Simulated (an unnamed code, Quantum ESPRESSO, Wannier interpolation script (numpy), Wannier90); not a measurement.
# free-standing square Cr monolayer, spacing 3.072 A: anomalous Hall and Nernst conductivities from Wannier functions, part 2 of 3

Wanted: a Wannier model of free-standing square Cr monolayer, spacing 3.072 A with spin–orbit coupling, checked against the run, and its Hall response.

Quantum ESPRESSO and Wannier90; PBE, plane waves, spinors with spin–orbit coupling; Wannier interpolation.

So far. Step 2 (SCF on spinors): The run ends ferromagnetic, in the typed pattern.

### Step 7. Check of the interpolation

Level of this step: PBE plane-wave DFT on spinors with spin-orbit coupling, PseudoDojo norm-conserving fully relativistic potentials; Wannier interpolation (Wannier90).

Before any sum the model is held against the path.

Contents of w.win:

```
(the same file with)
geninterp = true
```

On the command line:

```
$ OMP_NUM_THREADS=1 postw90.x w > geninterp.out
```

Log:

```text
[excerpt: banners, tables of k-points and intermediate centres left out]
                                    SYSTEM
                                    ------
                              Lattice Vectors (Ang)
                    a_1     3.072000   0.000000   0.000000
                    a_2     0.000000   3.072000   0.000000
                    a_3     0.000000   0.000000  14.000000
                   Unit Cell Volume:     132.12058  (Ang^3)
                        Reciprocal-Space Vectors (Ang^-1)
                    b_1     2.045308   0.000000   0.000000
                    b_2     0.000000   2.045308   0.000000
                    b_3     0.000000   0.000000   0.448799
 *----------------------------------------------------------------------------*
 |   Site       Fractional Coordinate          Cartesian Coordinate (Ang)     |
 +----------------------------------------------------------------------------+
 | cr   1   0.00000   0.00000   0.50000   |    0.00000   0.00000   7.00000    |
 *----------------------------------------------------------------------------*
 *-------------------------------- POSTW90 -----------------------------------*
 |  Number of Wannier Functions               :                18             |
 |  Number of electrons per state             :                 1             |
 |  Scissor shift applied to conduction bands :             0.000             |
 |  Number of valence bands                   :       not defined             |
 |  Fermi energy (eV)                         :             0.000             |
 |  Output verbosity (1=low, 5=high)          :                 1             |
 |  Timing Level (1=low, 5=high)              :                 1             |
 |  Optimisation (0=memory, 3=speed)          :                 3             |
[... cut ...]
 *----------------------------------------------------------------------------*
 *----------------------------------------------------------------------------*
 *------------------------Generic Band Interpolation--------------------------*
 |  Compute Properties at given k-points      :                 T             |
 |  Calculate band gradients                  :                 F             |
 |  Write data into a single file             :                 T             |
 *----------------------------------------------------------------------------*
 *---------------------------------- K-MESH ----------------------------------*
 +----------------------------------------------------------------------------+
 |                    Distance to Nearest-Neighbour Shells                    |
 |                    ------------------------------------                    |
 |          Shell             Distance (Ang^-1)          Multiplicity         |
 |          -----             -----------------          ------------         |
 +----------------------------------------------------------------------------+
 | The b-vectors are chosen automatically                                     |
 | The following shells are used:                       1,  2                 |
 +----------------------------------------------------------------------------+
 |                        Shell   # Nearest-Neighbours                        |
 |                        -----   --------------------                        |
 |                          1               4                                 |
 |                          2               2                                 |
 +----------------------------------------------------------------------------+
 | Completeness relation is fully satisfied [Eq. (B1), PRB 56, 12847 (1997)]  |
 +----------------------------------------------------------------------------+
 |                  b_k Vectors (Ang^-1) and Weights (Ang^2)                  |
 |                  ----------------------------------------                  |
 |            No.         b_k(x)      b_k(y)      b_k(z)        w_b           |
 |            ---        --------------------------------     --------        |
 +----------------------------------------------------------------------------+
 |                           b_k Directions (Ang^-1)                          |
 |                           -----------------------                          |
 |            No.           x           y           z                         |
 |            ---        --------------------------------                     |
 +----------------------------------------------------------------------------+
 Reading restart information from file w.chk :
 written on   at 21:51:27 ... done
 *---------------------------------------------------------------------------*
 |                      Generic Band Interpolation routines                  |
 *---------------------------------------------------------------------------*
 |                                All done.                                  |
 *---------------------------------------------------------------------------*
 All done: postw90 exiting
```

Wannier model against the run's bands. Electronic bands along the path, in eV, zero at the Fermi level; # counts the bands kept:

```csv
point,#3,#4,#5,#6,#7,#8,#9,#10
Γ,-1.99,-1.24,-0.48,-0.45,-0.23,0.26,1.49,1.55
halfway,-1.53,-1.22,-1.03,-0.53,-0.42,1.80,1.86,1.86
X,-0.81,-0.80,-0.38,-0.01,0.67,1.41,1.82,1.95
halfway,-1.11,-0.87,-0.68,1.16,1.80,1.89,2.15,2.21
M,-1.25,-0.58,0.29,0.91,2.60,2.63,3.53,3.58
halfway,-1.19,-0.87,-0.87,-0.71,-0.56,2.16,2.31,2.88
Γ,-1.99,-1.24,-0.48,-0.45,-0.23,0.26,1.49,1.55
```

The same for DFT:

```csv
point,#3,#4,#5,#6,#7,#8,#9,#10
Γ,-1.99,-1.24,-0.48,-0.45,-0.23,0.26,1.49,1.55
X,-0.81,-0.80,-0.38,0.00,0.68,1.38,1.88,1.92
M,-1.25,-0.57,0.29,0.90,2.59,2.62,3.31,3.38
Γ,-1.99,-1.24,-0.48,-0.45,-0.23,0.26,1.49,1.55
```

This step gave:

| Item | Value |
| --- | --- |
| miss along the path near the Fermi energy, r.m.s. | 0.0262 eV |
| miss along the path near the Fermi energy, largest | 0.19 eV |

### Step 8. Hall conductivity by postw90

postw90 sums the same curvature point by point at zero temperature, here on a coarse mesh as a check of size and sign.

Contents of w.win:

```
(the same file with)
berry = true
berry_task = ahc
berry_kmesh = 50 50 1
fermi_energy_min = -2.5233
fermi_energy_max = -0.5233
fermi_energy_step = 0.1
```

On the command line:

```
$ OMP_NUM_THREADS=1 mpirun -n 2 postw90.x w > ahc.out
```

Log:

```text
[excerpt: banners, tables of k-points and intermediate centres left out]
                                    SYSTEM
                                    ------
                              Lattice Vectors (Ang)
                    a_1     3.072000   0.000000   0.000000
                    a_2     0.000000   3.072000   0.000000
                    a_3     0.000000   0.000000  14.000000
                   Unit Cell Volume:     132.12058  (Ang^3)
                        Reciprocal-Space Vectors (Ang^-1)
                    b_1     2.045308   0.000000   0.000000
                    b_2     0.000000   2.045308   0.000000
                    b_3     0.000000   0.000000   0.448799
 *----------------------------------------------------------------------------*
 |   Site       Fractional Coordinate          Cartesian Coordinate (Ang)     |
 +----------------------------------------------------------------------------+
 | cr   1   0.00000   0.00000   0.50000   |    0.00000   0.00000   7.00000    |
 *----------------------------------------------------------------------------*
 *-------------------------------- POSTW90 -----------------------------------*
 |  Number of Wannier Functions               :                18             |
 |  Number of electrons per state             :                 1             |
 |  Scissor shift applied to conduction bands :             0.000             |
 |  Number of valence bands                   :       not defined             |
 |  Fermi energy     :      21 steps from   -2.523 to   -0.523 eV             |
 |  Output verbosity (1=low, 5=high)          :                 1             |
 |  Timing Level (1=low, 5=high)              :                 1             |
 |  Optimisation (0=memory, 3=speed)          :                 3             |
[... cut ...]
 ==========     0.0000    -0.0000   -18.9490
 Fermi energy (ev):   -1.5233
  Points triggering refinement:    0( 0.00%)
 AHC (S/cm)       x          y          z
 ==========     0.0000    -0.0000   -15.2231
 Fermi energy (ev):   -1.4233
  Points triggering refinement:    0( 0.00%)
 AHC (S/cm)       x          y          z
 ==========     0.0000    -0.0000   -13.3193
 Fermi energy (ev):   -1.3233
  Points triggering refinement:    0( 0.00%)
 AHC (S/cm)       x          y          z
 ==========     0.0000    -0.0000   -12.4148
 Fermi energy (ev):   -1.2233
  Points triggering refinement:    0( 0.00%)
 AHC (S/cm)       x          y          z
 ==========     0.0000    -0.0000   -11.5946
 Fermi energy (ev):   -1.1233
  Points triggering refinement:    0( 0.00%)
 AHC (S/cm)       x          y          z
 ==========     0.0000     0.0000   -11.0796
 Fermi energy (ev):   -1.0233
  Points triggering refinement:    0( 0.00%)
 AHC (S/cm)       x          y          z
 ==========     0.0000     0.0000   -10.6940
 Fermi energy (ev):   -0.9233
  Points triggering refinement:    0( 0.00%)
 AHC (S/cm)       x          y          z
 ==========     0.0000     0.0000   -10.6648
 Fermi energy (ev):   -0.8233
  Points triggering refinement:    0( 0.00%)
 AHC (S/cm)       x          y          z
 ==========    -0.0000     0.0000   -10.0154
 Fermi energy (ev):   -0.7233
  Points triggering refinement:    0( 0.00%)
 AHC (S/cm)       x          y          z
 ==========    -0.0000     0.0000    -9.9615
 Fermi energy (ev):   -0.6233
  Points triggering refinement:    0( 0.00%)
 AHC (S/cm)       x          y          z
 ==========    -0.0000     0.0000    -9.7667
 Fermi energy (ev):   -0.5233
  Points triggering refinement:    0( 0.00%)
 AHC (S/cm)       x          y          z
 ==========    -0.0000     0.0000   -10.1539
 All done: postw90 exiting
```

T = 0 K, mesh [50, 50, 1]. The anomalous Hall conductivity, xy by shift of the Fermi energy, zero at the Fermi energy typed for the model:

```csv
shift of the Fermi energy (eV),"anomalous Hall conductivity, xy (e²/h)"
-1.000,0.017
-0.900,-0.012
-0.800,-0.226
-0.700,-0.932
-0.600,-0.468
-0.500,-0.854
-0.400,-0.132
-0.300,-0.097
-0.200,-0.086
-0.100,-0.068
0.000,-0.055
0.100,-0.048
0.200,-0.045
0.300,-0.042
0.400,-0.04
0.500,-0.039
0.600,-0.039
0.700,-0.036
0.800,-0.036
0.900,-0.035
1.000,-0.037
```

The scan is centred on the Fermi energy typed for the model. At zero temperature and on this coarse mesh it is a rough check: at zero shift it gives -0.055 against -0.083 from the script's dense sum, whose Fermi energy is moved by -188 meV.

(Part 2 of 3 ends here.)

[Logs and program files are shortened in this print: banners, set-up blocks, solver, clock and traceback lines can be left out without a mark of their own.]

[Logs are printed without paths, hosts, clocks, repeated set-up lines and the standing remarks that a program may print on its own settings, such as how far it seeks lower states.]

[Hosts, paths, dates, database ids (printed as entryN), source tags and the programs' standing remarks are cut or masked in the printed files.]

[Where a cell is said to come from a database of computed structures, the database is the Materials Project.]

[Lattice constants of own cells that a recipe calls measured were typed without a cited source.]

[This study's Quantum ESPRESSO runs used version 7.5.]
